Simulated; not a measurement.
# Mg3SiO (model cell, started as antiperovskite), mode at q = (0, -0.5, -0.5) of 46.3i cm⁻¹, pattern of space group no. 127: energy from the parent against largest atomic shift, fitted and tested on a withheld row

System: Mg3SiO (model cell, started as antiperovskite), mode at q = (0, -0.5, -0.5) of 46.3i cm⁻¹, pattern of space group no. 127, 2 Si, 2 O and 6 Mg in the cell. Cell as run: a = 4.189, b = 5.924, c = 5.924 Å, angles 90.0, 90.0, 90.0°, 10 atoms. From the study “Mg3SiO (model cell, started as antiperovskite): a soft mode frozen in”.

Method: DFT PBEsol, scalar-relativistic, plane waves, PAW; PAW set soft_1. Settings shared by all rows: cutoff 420 eV, Methfessel-Paxton occupations, smearing width 0.2 eV. How so shallow a well moves with the k mesh was not tested. Of the 2 patterns followed to their end from this parent, this one reaches the lowest energy. Another end point lies within 1 meV/atom; how such a difference moves with mesh and cutoff was not tested. Each path keeps the symmetry of its pattern, so a lower phase may lie along a pattern not tried. A phonon run warned that its eigensolver left some bands unconverged in a pass. The starting cell was built on a prototype and not taken from a measurement, so the phase need not exist.

Computed values, one withheld:

```csv
largest atomic shift (Å),energy from the parent (meV/atom)
0,0.00
0.04,-0.05
0.08,-0.20
0.14,?
0.22,-0.73
0.32,0.70
0.45,9.80
```

Choose a law, fit it, and give the withheld energy from the parent (largest atomic shift = 0.14 Å).

**Law.** Measured from the parent, where it is zero, the energy is expanded in even powers of the amplitude, as for a mode whose two signs are alike. In symbols, E = c2 u² + c4 u⁴ + c6 u⁶, with energy from the parent in meV/atom.

**Fit.** Least squares on 5 rows gives c2 = -34.3497, c4 = 395.555 and c6 = 64.5028.

```csv
largest atomic shift (Å),computed,fit,computed − fit
0.04,-0.05,-0.054,0.004
0.08,-0.20,-0.204,0.004
0.22,-0.73,-0.729,-0.001
0.32,0.70,0.700,0.000
0.45,9.80,9.800,0.000
```

The quadratic term is negative, so the parent is unstable along this mode; the fit's minimum lies at u = 0.207 Å, 0.741 meV/atom down.

**Prediction.** At largest atomic shift = 0.14 Å the law predicts -0.521 meV/atom. The computed value is -0.52 meV/atom, within one unit of its last digit of the prediction. The row lies between fitted rows, so this is an interpolation. The miss is of the size of the rounding of the printed values.

Measured cost of this study's runs, whether or not they are used above (PBEsol, Mg3SiO, cutoff 420 eV), all on 8 threads of Arm Neoverse V2, shared host:

| run | atoms | k-mesh | q-mesh | runs | wall time |
| --- | --- | --- | --- | --- | --- |
| SCF | 5 | 4×4×4 | – | 1 | 0.38 s |
| cell relaxation | 5 | 8×8×8 | – | 3 | 1.3 to 3.9 s each |
| DFPT phonons | 5 | 8×8×8 | – | 1 | 13 s |
| DFPT phonons | 5 | 8×8×8 | 4×4×4 | 1 | 4.6 min |
| SCF | 10 | 8×6×6 | – | 8 | 1.3 to 2.5 s each |

[Logs are printed without paths, hosts, clocks, repeated set-up lines and the standing remarks that a program may print on its own settings, such as how far it seeks lower states.]

[Hosts, paths, dates, database ids (printed as entryN), source tags and the programs' standing remarks are cut or masked in the printed files.]
